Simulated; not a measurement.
# Si on Au(100): change of the work function, part 3 of 4

How does Si on the hollow site change the work function of Au(100) as the layer fills?

Plane-wave DFT, PBE, built-in PAW.

So far, work function, upper face (eV): step 2 (the clean slab) 5.09; step 3 (17 atoms, coverage 0.25 ML, cell 2x2) 4.93.

**4. Adsorbate added, k-mesh 5×5×1, coverage 0.5 ML**

System of this step: Si/Au(100). The cell holds 18 atoms: 16 Au and 2 Si. Cell: a = 5.770 Å, b = 5.770 Å, c = 25.914 Å, α = 90.0°, β = 90.0°, γ = 90.0°. Vacuum lies along c.

Another coverage, to see how the dipoles act on each other as their distance changes.

Contents of input.yaml:

```yaml
crystal:
  lattice:
    - [5.7699913344, 0.0, 0.0]
    - [0.0, 5.7699913344, 0.0]
    - [0.0, 0.0, 25.9141224584]
  atoms:
    - { symbol: Au, position: [0.25, 0.25, 0.3473009752] }
    - { symbol: Au, position: [0.0, 0.0, 0.4260225295] }
    - { symbol: Au, position: [0.25, 0.25, 0.5089490055] }
    - { symbol: Au, position: [0.0, 0.0, 0.5909006734] }
    - { symbol: Au, position: [0.25, 0.75, 0.3473009752] }
    - { symbol: Au, position: [0.0, 0.5, 0.4260225295] }
    - { symbol: Au, position: [0.25, 0.75, 0.5089490055] }
    - { symbol: Au, position: [0.0, 0.5, 0.5909006734] }
    - { symbol: Au, position: [0.75, 0.25, 0.3473009752] }
    - { symbol: Au, position: [0.5, 0.0, 0.4260225295] }
    - { symbol: Au, position: [0.75, 0.25, 0.5089490055] }
    - { symbol: Au, position: [0.5, 0.0, 0.5909006734] }
    - { symbol: Au, position: [0.75, 0.75, 0.3473009752] }
    - { symbol: Au, position: [0.5, 0.5, 0.4260225295] }
    - { symbol: Au, position: [0.75, 0.75, 0.5089490055] }
    - { symbol: Au, position: [0.5, 0.5, 0.5909006734] }
    - { symbol: Si, position: [0.25, 0.25, 0.6526990248] }
    - { symbol: Si, position: [0.75, 0.75, 0.6526990248] }
kpoints:
  mp_grid: { grid: [5, 5, 1] }
hamiltonian:
  xc: pbe
scf:
  occupations: { method: fermi_dirac, width: 0.1 }
  convergence: { dr2_threshold: 1.0e-08 }
efield:
  axis: 3
  dipole_correction: true
  ramp_position: 0.97
  ramp_width: 0.06
relax:
  f_tol: 0.02
  max_steps: 60
  constraints: [{ sites: [0, 1, 4, 5, 8, 9, 12, 13] }]
output:
  bader: true
  dos: { projected: true, e_range: [-8, 4] }
  write_potential: true
  write_density: true
  volumetric_format: npy
```

On the command line:

```
$ dft run input.yaml --threads 4 --pin off --max-ram 12288MiB --backend cpu --events-out ev --progress --plain --runs-dir out
```

Numbers of over 12 decimals in the logs are rounded to 6 here.

The log of the run:

```text
[...]
Crystal: 18 atoms, lattice volume = 862.754 Å³
Basis set: ecut = 420 eV, 16939 PW (Γ), exchange–correlation on 80×80×360 points (8 copies of the dense FFT grid, shifted against one another)
Bands: 188, of which v1, the nominal top of the filled ones, is band 156 counted from 1 (155 counted from 0)
Symmetry: 16 space group operations
[...]
k-points: 6 of 25
[...]
SCF iter   1: F=—  HF=-211656.980818 eV  |F-HF|=—  |Δ(HF+E_count)|=         —  Δρ=2.96e-3  dr2=1.48e0  ethr=1.77e-3  p=-0.000 e·Å  D=-2.16e-5 V/Å  ΔV_dip=0.00 eV  dr2_dipole=3.60e-1  V_vac-E_F(+/−)=4.58/4.58 eV  ⟨swp⟩=7.8  Hψ=4937  notcnv=0  defer=60
[...]
SCF iter   9: F=-211656.913286 eV  HF=-211656.913286 eV  |F-HF|=1.42e-8  |Δ(HF+E_count)|=   6.44e-8  Δρ=3.79e-7  dr2=2.02e-9  ethr=3.21e-12  p=0.057 e·Å  D=1.20e-2 V/Å  ΔV_dip=-0.31 eV  dr2_dipole=6.12e-11  V_vac-E_F(+/−)=4.75/5.07 eV  ⟨swp⟩=21.7  Hψ=9228  notcnv=0
SCF 1 converged in 9 iterations: F = -211656.913286 eV  dr2 = 2.02e-9
[...]
relax step   1: F+E_penalty+E_count = -211656.91328611 eV  Δ(F+E_penalty+E_count) = +0.000e0 eV  max|allowed force component| = 8.231e-1 eV/Å  Δτ_max = 0.0000 Å  (9 SCF iters, accepted)
[...]
SCF iter   9: F=-211657.059209 eV  HF=-211657.059209 eV  |F-HF|=8.91e-9  |Δ(HF+E_count)|=   1.20e-7  Δρ=4.73e-7  dr2=2.23e-9  ethr=3.21e-12  p=0.042 e·Å  D=8.79e-3 V/Å  ΔV_dip=-0.23 eV  dr2_dipole=1.01e-10  V_vac-E_F(+/−)=4.82/5.05 eV  ⟨swp⟩=17.2  Hψ=8625  notcnv=0
SCF 2 converged in 9 iterations: F = -211657.059209 eV  dr2 = 2.23e-9
[...]
relax step   2: F+E_penalty+E_count = -211657.05920897 eV  Δ(F+E_penalty+E_count) = -1.459e-1 eV  max|allowed force component| = 3.345e-1 eV/Å  Δτ_max = 0.1832 Å  (9 SCF iters, accepted)
SCF iter   1: F=—  HF=-211657.138851 eV  |F-HF|=—  |Δ(HF+E_count)|=         —  Δρ=3.50e-3  dr2=1.04e-1  ethr=4.46e-4  p=0.042 e·Å  D=8.79e-3 V/Å  ΔV_dip=-0.23 eV  dr2_dipole=6.91e-5  V_vac-E_F(+/−)=4.81/5.04 eV  ⟨swp⟩=4.8  Hψ=2820  notcnv=0  defer=100
[...]
SCF iter   9: F=-211657.117272 eV  HF=-211657.117272 eV  |F-HF|=1.83e-8  |Δ(HF+E_count)|=   3.70e-8  Δρ=5.61e-7  dr2=4.19e-9  ethr=3.21e-12  p=0.045 e·Å  D=9.48e-3 V/Å  ΔV_dip=-0.25 eV  dr2_dipole=5.47e-11  V_vac-E_F(+/−)=4.79/5.03 eV  ⟨swp⟩=17.3  Hψ=8698  notcnv=0
SCF 3 converged in 9 iterations: F = -211657.117272 eV  dr2 = 4.19e-9
relax step   3: F+E_penalty+E_count = -211657.11727233 eV  Δ(F+E_penalty+E_count) = -5.806e-2 eV  max|allowed force component| = 5.083e-2 eV/Å  Δτ_max = 0.1307 Å  (9 SCF iters, accepted)
SCF iter   1: F=—  HF=-211657.119625 eV  |F-HF|=—  |Δ(HF+E_count)|=         —  Δρ=5.26e-4  dr2=2.38e-3  ethr=7.38e-6  p=0.045 e·Å  D=9.48e-3 V/Å  ΔV_dip=-0.25 eV  dr2_dipole=3.45e-5  V_vac-E_F(+/−)=4.79/5.03 eV  ⟨swp⟩=3.0  Hψ=2401  notcnv=0  defer=102
[...]
SCF iter   7: F=-211657.118498 eV  HF=-211657.118498 eV  |F-HF|=3.17e-8  |Δ(HF+E_count)|=   1.06e-7  Δρ=5.47e-7  dr2=2.20e-9  ethr=3.21e-12  p=0.045 e·Å  D=9.40e-3 V/Å  ΔV_dip=-0.24 eV  dr2_dipole=3.73e-11  V_vac-E_F(+/−)=4.79/5.03 eV  ⟨swp⟩=14.8  Hψ=8795  notcnv=0
SCF 4 converged in 7 iterations: F = -211657.118498 eV  dr2 = 2.20e-9
relax step   4: F+E_penalty+E_count = -211657.11849783 eV  Δ(F+E_penalty+E_count) = -1.225e-3 eV  max|allowed force component| = 4.254e-3 eV/Å  Δτ_max = 0.0203 Å  (7 SCF iters, accepted)
[...]
SCF converged after 7 iterations
Free energy (F): -211657.118498 eV
[...]
Internal energy: -211656.913138 eV  (E = F + TS)
E sigma→0 (E₀):  -211657.015818 eV
Entropy (-TS):   -0.205359 eV (-11.409 meV/atom)
Fermi energy:    3.678697 eV
Dipole field:    D = 0.009398 V/Å  (p = 0.044807 e·Å, saw-weighted, corrected)
Work function:   Φ+ = 4.7908 eV   Φ− = 5.0343 eV
[...]
--- Forces (eV/Å), atoms counted from 1 ---
  atom   1  Au    -0.00000000    -0.00000000    -0.31736349
  atom   2  Au     0.00000000     0.00000000     0.32022691
  atom   3  Au     0.00000000     0.00000000     0.00425404
  atom   4  Au     0.00000000    -0.00000000    -0.00234178
  atom   5  Au    -0.00000000    -0.00000000    -0.32175453
  atom   6  Au     0.00000000     0.00000000     0.32022691
  atom   7  Au    -0.00000000    -0.00000000    -0.00111629
  atom   8  Au    -0.00000000    -0.00000000    -0.00234178
  atom   9  Au    -0.00000000    -0.00000000    -0.32175453
  atom  10  Au     0.00000000     0.00000000     0.32022691
  atom  11  Au    -0.00000000    -0.00000000    -0.00111629
  atom  12  Au    -0.00000000    -0.00000000    -0.00234178
  atom  13  Au    -0.00000000    -0.00000000    -0.31736349
  atom  14  Au     0.00000000     0.00000000     0.32022691
  atom  15  Au     0.00000000    -0.00000000     0.00425404
  atom  16  Au     0.00000000    -0.00000000    -0.00234178
  atom  17  Si     0.00000000    -0.00000000     0.00021524
  atom  18  Si     0.00000000    -0.00000000     0.00021524
  max |Σ_I F_I| component: 1.05e-5 eV/Å
--- Band table (eV; the first three rows and the last of 6) ---
  k-point 0: bands = [... 152 lower, 3.2037, 3.2037, 3.3850, 3.6043, 3.6165, 3.6245, 3.8485, 3.8485, ... 28 higher]
  k-point 1: bands = [... 152 lower, 3.0615, 3.4139, 3.6414, 3.7340, 3.8389, 4.0821, 4.2605, 4.2711, ... 28 higher]
  k-point 2: bands = [... 152 lower, 3.2872, 3.3185, 3.3887, 3.6077, 4.3120, 4.3879, 4.4302, 4.7821, ... 28 higher]
  k-point 5: bands = [... 152 lower, 2.1774, 2.3642, 2.9540, 3.0716, 3.5826, 3.7963, 4.7467, 4.9838, ... 28 higher]
--- Relaxed structure (4 steps of the walk, 4 accepted, 0 SCFs on fresh bases) ---
  F+E_penalty+E_count = -211657.11849783 eV   max|allowed force component| = 4.254e-3 eV/Å
  atoms:
    - { symbol: Au, position: [0.25, 0.25, 0.347301] }
    - { symbol: Au, position: [0.0, 0.0, 0.426023] }
    - { symbol: Au, position: [0.25, 0.25, 0.509540] }
    - { symbol: Au, position: [3.538159043009503e-18, 0, 0.594955] }
    - { symbol: Au, position: [0.25, 0.75, 0.347301] }
    - { symbol: Au, position: [0.0, 0.5, 0.426023] }
    - { symbol: Au, position: [0.25, 0.75, 0.507482] }
    - { symbol: Au, position: [3.538159043009504e-18, 0.5, 0.594955] }
    - { symbol: Au, position: [0.75, 0.25, 0.347301] }
    - { symbol: Au, position: [0.5, 0.0, 0.426023] }
    - { symbol: Au, position: [0.75, 0.25, 0.507482] }
    - { symbol: Au, position: [0.5, 0, 0.594955] }
    - { symbol: Au, position: [0.75, 0.75, 0.347301] }
    - { symbol: Au, position: [0.5, 0.5, 0.426023] }
    - { symbol: Au, position: [0.75, 0.75, 0.509540] }
    - { symbol: Au, position: [0.5, 0.5, 0.594955] }
    - { symbol: Si, position: [0.25, 0.25, 0.650714] }
    - { symbol: Si, position: [0.75, 0.75, 0.650714] }
--- Bader charges: 18 sites ---
  site symbol  charge [e]  shift [e]
     0     Au     -0.0274     0.0000
     1     Au      0.0405     0.0000
     2     Au     -0.0323     0.0000
     3     Au     -0.3627     0.0014
     4     Au     -0.0450     0.0000
     5     Au      0.0405     0.0000
     6     Au     -0.0112     0.0000
     7     Au     -0.3627     0.0014
     8     Au     -0.0450     0.0000
     9     Au      0.0405     0.0000
    10     Au     -0.0112     0.0000
    11     Au     -0.3627     0.0014
    12     Au     -0.0274     0.0000
    13     Au      0.0405     0.0000
    14     Au     -0.0323     0.0000
    15     Au     -0.3627     0.0014
    16     Si      0.7603     0.0028
    17     Si      0.7603     0.0028
  estimated error of the sums over rays = 4.3e-4 e
```

It took 2.7 min on 4 threads of Arm Neoverse V1, shared host; peak memory 3.5 GiB; 11 min of CPU time.

Step by step:

```tsv
step	energy less that of the first step (eV)	largest force component (eV/Å)
1	0.0000	0.8231
2	-0.1459	0.3345
3	-0.2040	0.0508
4	-0.2052	0.0043
```

The run keeps the 16 symmetry operations that it works with, so distortions that break them were not tested.

The atoms that moved most (Å):

```tsv
atom	dx	dy	dz	length
Au4	0.000	0.000	0.105	0.105
Au8	0.000	0.000	0.105	0.105
Au16	0.000	0.000	0.105	0.105
Au12	0.000	0.000	0.105	0.105
Si18	0.000	0.000	-0.051	0.051
Si17	0.000	0.000	-0.051	0.051
Au7	0.000	0.000	-0.038	0.038
Au11	0.000	0.000	-0.038	0.038
```

Final coordinates:

```xyz
18
Lattice="5.7700 0.0000 0.0000 0.0000 5.7700 0.0000 0.0000 0.0000 25.9141" Properties=species:S:1:pos:R:3
Au    1.4425    1.4425    9.0000
Au    0.0000    0.0000   11.0400
Au    1.4425    1.4425   13.2043
Au    0.0000    0.0000   15.4177
Au    1.4425    4.3275    9.0000
Au    0.0000    2.8850   11.0400
Au    1.4425    4.3275   13.1509
Au    0.0000    2.8850   15.4177
Au    4.3275    1.4425    9.0000
Au    2.8850    0.0000   11.0400
Au    4.3275    1.4425   13.1509
Au    2.8850    0.0000   15.4177
Au    4.3275    4.3275    9.0000
Au    2.8850    2.8850   11.0400
Au    4.3275    4.3275   13.2043
Au    2.8850    2.8850   15.4177
Si    1.4425    1.4425   16.8627
Si    4.3275    4.3275   16.8627
```

This step gave:

| Item | Value |
| --- | --- |
| energy at zero smearing | -211657.0158 eV |
| work function, upper face | 4.791 eV |
| work function, lower face | 5.034 eV |
| dipole along the normal | 0.04481 e·Å |
| step between the vacuum levels | -0.2435 eV |

The density of states has structure finer than the step of the table below, so its rows give means over 0.5 eV, whole bins alone (the curve runs from -8 to 1.98 eV). Peaks (eV: height): -5.35: 117, -5.29: 95.0, -4.57: 73.7, -4.27: 103, -4.12: 62.5, -3.79: 69.2, -3.70: 62.8.

Table of density of states by energy, zero at the Fermi level; means over each step:

energy (eV), density of states (states/eV a cell) and a bar:
```
     -7.5          1 
     -7.0          7 ####
     -6.5         14 ##########
     -6.0         32 #######################
     -5.5         36 ##########################
     -5.0         29 #####################
     -4.5         40 #############################
     -4.0         41 ##############################
     -3.5         37 ###########################
     -3.0         33 ########################
     -2.5         35 #########################
     -2.0         30 ######################
     -1.5         10 ######
     -1.0          5 ###
     -0.5          9 ######
      0.0          5 ###
      0.5          9 ######
      1.0          4 ##
      1.5          6 ####
```

Projected DOS per atom over height of the atomic layer and energy from the Fermi level. Layers: Au4 Au4 Au4 Au4 Si2 from below.

Ten even steps from '_' (0.02 states/eV) to '@' (3.24 states/eV), each cell a mean:
```
________::
________::
________::
________::
________..
______..--
________..
......__..
****==....
@@##++::..
@@++%%::__
%%==%%++..
%%==++%%..
####%%%%..
++****##__
--++++%%..
--++==##..
--%%++**__
..==----__
__..::::__
__________
__________
```
Columns: height of the atomic layer (Å) from 9 to 16.9 (not evenly spaced); rows upwards: energy from the Fermi level (eV) from -7.96 to 1.95.

The relaxation took 4 steps and lowered the energy by 0.21 eV; the largest force on the free atoms ends at 0.0043 eV/Å.

The covered face has 4.79 eV, -0.30 eV against the clean one; the bare back face has moved by -0.01 eV, a measure of how thin the slab is.

**5. The covered slab, k-mesh 10×10×1, coverage 1 ML**

System of this step: Si/Au(100). The cell holds 5 atoms: 4 Au and 1 Si. Its edges and angles: a = 2.885 Å, b = 2.885 Å, c = 25.914 Å, α = 90.0°, β = 90.0°, γ = 90.0°. Vacuum lies along c.

Another coverage, to see how the dipoles act on each other as their distance changes.

input.yaml, the sections that differ from step 4:

```yaml
crystal:
  lattice:
    - [2.8849956672, 0.0, 0.0]
    - [0.0, 2.8849956672, 0.0]
    - [0.0, 0.0, 25.9141224584]
  atoms:
    - { symbol: Au, position: [0.5, 0.5, 0.3473009752] }
    - { symbol: Au, position: [0.0, 0.0, 0.4260225295] }
    - { symbol: Au, position: [0.5, 0.5, 0.5089490055] }
    - { symbol: Au, position: [0.0, 0.0, 0.5909006734] }
    - { symbol: Si, position: [0.5, 0.5, 0.6526990248] }
kpoints:
  mp_grid: { grid: [10, 10, 1] }
relax:
  f_tol: 0.02
  max_steps: 60
  constraints: [{ sites: [0, 1] }]
output:
  bader: true
  write_potential: true
  write_density: true
  volumetric_format: npy
# hamiltonian, scf, efield: as in step 4
```

The log of the run:

```text
[...]
Crystal: 5 atoms, lattice volume = 215.688 Å³
Basis set: ecut = 420 eV, 4203 PW (Γ), exchange–correlation on 40×40×360 points (8 copies of the dense FFT grid, shifted against one another)
Bands: 48, of which v1, the nominal top of the filled ones, is band 40 counted from 1 (39 counted from 0)
Symmetry: 8 space group operations
[...]
- { symbol: Au, position: [6.16280594409946e-18, 0.0, 0.594432] }
    - { symbol: Si, position: [0.5, 0.5, 0.664985] }
--- Bader charges: 5 sites ---
  site symbol  charge [e]  shift [e]
     0     Au     -0.0345     0.0000
     1     Au      0.0348     0.0000
     2     Au     -0.0297     0.0000
     3     Au     -0.3305     0.0016
     4     Si      0.3599     0.0016
  estimated error of the sums over rays = 3.5e-4 e
[key lines of the parts left out:]
SCF converged after 7 iterations
Free energy (F): -53231.840077 eV
Fermi energy:    4.162833 eV
Dipole field:    D = 0.007098 V/Å  (p = 0.008461 e·Å, saw-weighted, corrected)
Work function:   Φ+ = 4.9214 eV   Φ− = 5.1053 eV
```

Elapsed: 24 s, on 4 threads; peak memory 0.58 GiB; 94 s of CPU time.

The steps of the relaxation:

```tsv
step	energy less that of the first step (eV)	largest force component (eV/Å)
1	0.0000	1.1069
2	-0.0958	0.5137
3	-0.1298	0.1306
4	-0.1330	0.0115
```

The run keeps the 8 symmetry operations that it works with, so distortions that break them were not tested.

The atoms that moved most (Å):

```tsv
atom	dx	dy	dz	length
Si5	0.000	0.000	0.318	0.318
Au4	0.000	0.000	0.092	0.092
```

Final coordinates:

```xyz
5
Lattice="2.8850 0.0000 0.0000 0.0000 2.8850 0.0000 0.0000 0.0000 25.9141" Properties=species:S:1:pos:R:3
Au    1.4425    1.4425    9.0000
Au    0.0000    0.0000   11.0400
Au    1.4425    1.4425   13.1929
Au    0.0000    0.0000   15.4042
Si    1.4425    1.4425   17.2325
```

The relaxation took 4 steps and lowered the energy by 0.13 eV; the largest force on the free atoms ends at 0.011 eV/Å.

The covered face has 4.92 eV, -0.17 eV against the clean one; the bare back face has moved by +0.06 eV, a measure of how thin the slab is.

**6. Work function against coverage**

This step: plane-wave DFT, PBE, built-in PAW; work function against coverage.

The runs are now put side by side.

This step gave:

```
work function of the clean face     : 5.091 eV
largest change of the work function : -0.2997 eV
```

The work function of the covered face by coverage:

```tsv
coverage (adsorbates/nm²)	work function of the covered face (eV)
0.00	5.09
3.00	4.93
6.01	4.79
12.01	4.92
```

The dipole per adsorbate comes from the change of the cell's dipole. Coverage, by row:

```tsv
coverage (1/nm²)	coverage (ML)	work function (eV)	change (eV)	dipole per adsorbate, positive end outwards (debye)	mean height of the added atoms over the highest substrate atom (Å)
3.004	0.25	4.928	-0.1623	0.156	1.208
6.007	0.5	4.791	-0.2997	0.127	1.445
12.01	1	4.921	-0.1691	0.051	1.828
```

**7. The slab at 0.25 ML, atoms frozen**

This step: plane-wave DFT, PBE, built-in PAW.

System of this step: Si/Au(100). The cell holds 17 atoms: 16 Au and 1 Si. Its edges and angles: a = 5.770 Å, b = 5.770 Å, c = 25.914 Å, α = 90.0°, β = 90.0°, γ = 90.0°. Vacuum lies along c.

To see where the charge goes, the covered slab, the bare substrate and the adsorbate layer are each run at the same frozen positions and on the same grid.

Contents of input.yaml:

```yaml
crystal:
  lattice:
    - [5.7699913344, 0.0, 0.0]
    - [0.0, 5.7699913344, 0.0]
    - [0.0, 0.0, 25.9141224584]
  atoms:
    - { symbol: Au, position: [0.25, 0.25, 0.3473009752] }
    - { symbol: Au, position: [0.0, 0.0, 0.4260225295] }
    - { symbol: Au, position: [0.25, 0.25, 0.508235556] }
    - { symbol: Au, position: [-0.0086338339, -0.0086338339, 0.5941964307] }
    - { symbol: Au, position: [0.25, 0.75, 0.3473009752] }
    - { symbol: Au, position: [0.0, 0.5, 0.4260225295] }
    - { symbol: Au, position: [0.25, 0.75, 0.5087954772] }
    - { symbol: Au, position: [-0.0086338339, 0.5086338339, 0.5941964307] }
    - { symbol: Au, position: [0.75, 0.25, 0.3473009752] }
    - { symbol: Au, position: [0.5, 0.0, 0.4260225295] }
    - { symbol: Au, position: [0.75, 0.25, 0.5087954772] }
    - { symbol: Au, position: [0.5086338339, -0.0086338339, 0.5941964307] }
    - { symbol: Au, position: [0.75, 0.75, 0.3473009752] }
    - { symbol: Au, position: [0.5, 0.5, 0.4260225295] }
    - { symbol: Au, position: [0.75, 0.75, 0.5098710391] }
    - { symbol: Au, position: [0.5086338339, 0.5086338339, 0.5941964307] }
    - { symbol: Si, position: [0.25, 0.25, 0.6408030878] }
kpoints:
  mp_grid: { grid: [5, 5, 1] }
hamiltonian:
  xc: pbe
scf:
  occupations: { method: fermi_dirac, width: 0.1 }
  convergence: { dr2_threshold: 1.0e-08 }
efield:
  axis: 3
  dipole_correction: true
  ramp_position: 0.97
  ramp_width: 0.06
output:
  write_potential: true
  write_density: true
  volumetric_format: npy
```

The log of the run:

```text
[...]
Crystal: 17 atoms, lattice volume = 862.754 Å³
Basis set: ecut = 420 eV, 16939 PW (Γ)
Bands: 185, of which v1, the nominal top of the filled ones, is band 154 counted from 1 (153 counted from 0)
Symmetry: 8 space group operations
[...]
k-points: 6 of 25
[...]
SCF iter   1: F=—  HF=-211021.761297 eV  |F-HF|=—  |Δ(HF+E_count)|=         —  Δρ=2.77e-3  dr2=7.29e-1  ethr=1.77e-3  p=-0.001 e·Å  D=-1.25e-4 V/Å  ΔV_dip=0.00 eV  dr2_dipole=1.19e-2  V_vac-E_F(+/−)=4.70/4.69 eV  ⟨swp⟩=8.8  Hψ=5023  notcnv=0  defer=41
[...]
SCF iter   9: F=-211021.725211 eV  HF=-211021.725211 eV  |F-HF|=3.67e-9  |Δ(HF+E_count)|=   8.72e-8  Δρ=7.10e-7  dr2=7.45e-9  ethr=3.25e-12  p=0.024 e·Å  D=5.09e-3 V/Å  ΔV_dip=-0.13 eV  dr2_dipole=7.73e-12  V_vac-E_F(+/−)=4.93/5.06 eV  ⟨swp⟩=22.0  Hψ=5413  notcnv=0
SCF 1 converged in 9 iterations: F = -211021.725211 eV  dr2 = 7.45e-9
[...]
SCF converged after 9 iterations
Free energy (F): -211021.725211 eV
[...]
Internal energy: -211021.493198 eV  (E = F + TS)
E sigma→0 (E₀):  -211021.609205 eV
Entropy (-TS):   -0.232013 eV (-13.648 meV/atom)
Fermi energy:    3.328361 eV
Dipole field:    D = 0.005089 V/Å  (p = 0.024264 e·Å, saw-weighted, corrected)
Work function:   Φ+ = 4.9283 eV   Φ− = 5.0601 eV
[...]
--- Band table (eV; the first three rows and the last of 6) ---
  k-point 0: bands = [... 150 lower, 3.0028, 3.1957, 3.2722, 3.3873, 3.4021, 3.4021, 3.4930, 3.5292, ... 27 higher]
  k-point 1: bands = [... 150 lower, 2.6340, 3.1510, 3.2036, 3.5232, 3.6162, 3.7589, 3.9862, 4.3248, ... 27 higher]
  k-point 2: bands = [... 150 lower, 2.4725, 3.2956, 3.3823, 3.8478, 3.9578, 4.3177, 4.3616, 4.5136, ... 27 higher]
  k-point 5: bands = [... 150 lower, 1.5420, 2.0092, 2.1205, 2.6891, 2.9154, 3.3846, 3.7608, 4.5135, ... 27 higher]
```

The job ended after 44 s (4 threads; peak memory 3.2 GiB).

In the SCF lines HF is the Harris–Foulkes energy and dr2 the Hartree energy of the density residual, in eV; the loop may stop once dr2 is under the threshold and the program's other checks hold. Hψ counts applications of the Hamiltonian.

This step gave:

```yaml
energy_at_zero_smearing: -211021.6092 eV
work_function_upper_face: 4.928 eV
work_function_lower_face: 5.060 eV
dipole_along_the_normal: 0.02426 e·Å
step_between_the_vacuum_levels: -0.1319 eV
```

The work function of the upper face is 4.93 eV.

[end of part 3 of 4]

[Logs are printed without paths, hosts, clocks, repeated set-up lines and the standing remarks that a program may print on its own settings, such as how far it seeks lower states.]

[Hosts, paths, dates, database ids (printed as entryN), source tags and the programs' standing remarks are cut or masked in the printed files.]

[Maps of the electrostatic potential energy from the program leave out the sawtooth potential of an applied field or a dipole correction, so their vacuum need not be flat; planar profiles and work functions include it.]

[The density of states shown here was stored with 400 of the rows of the run's finer table, so its peaks can read low, often by over a quarter, or be missed, and its means over a window can be off by a tenth or more.]
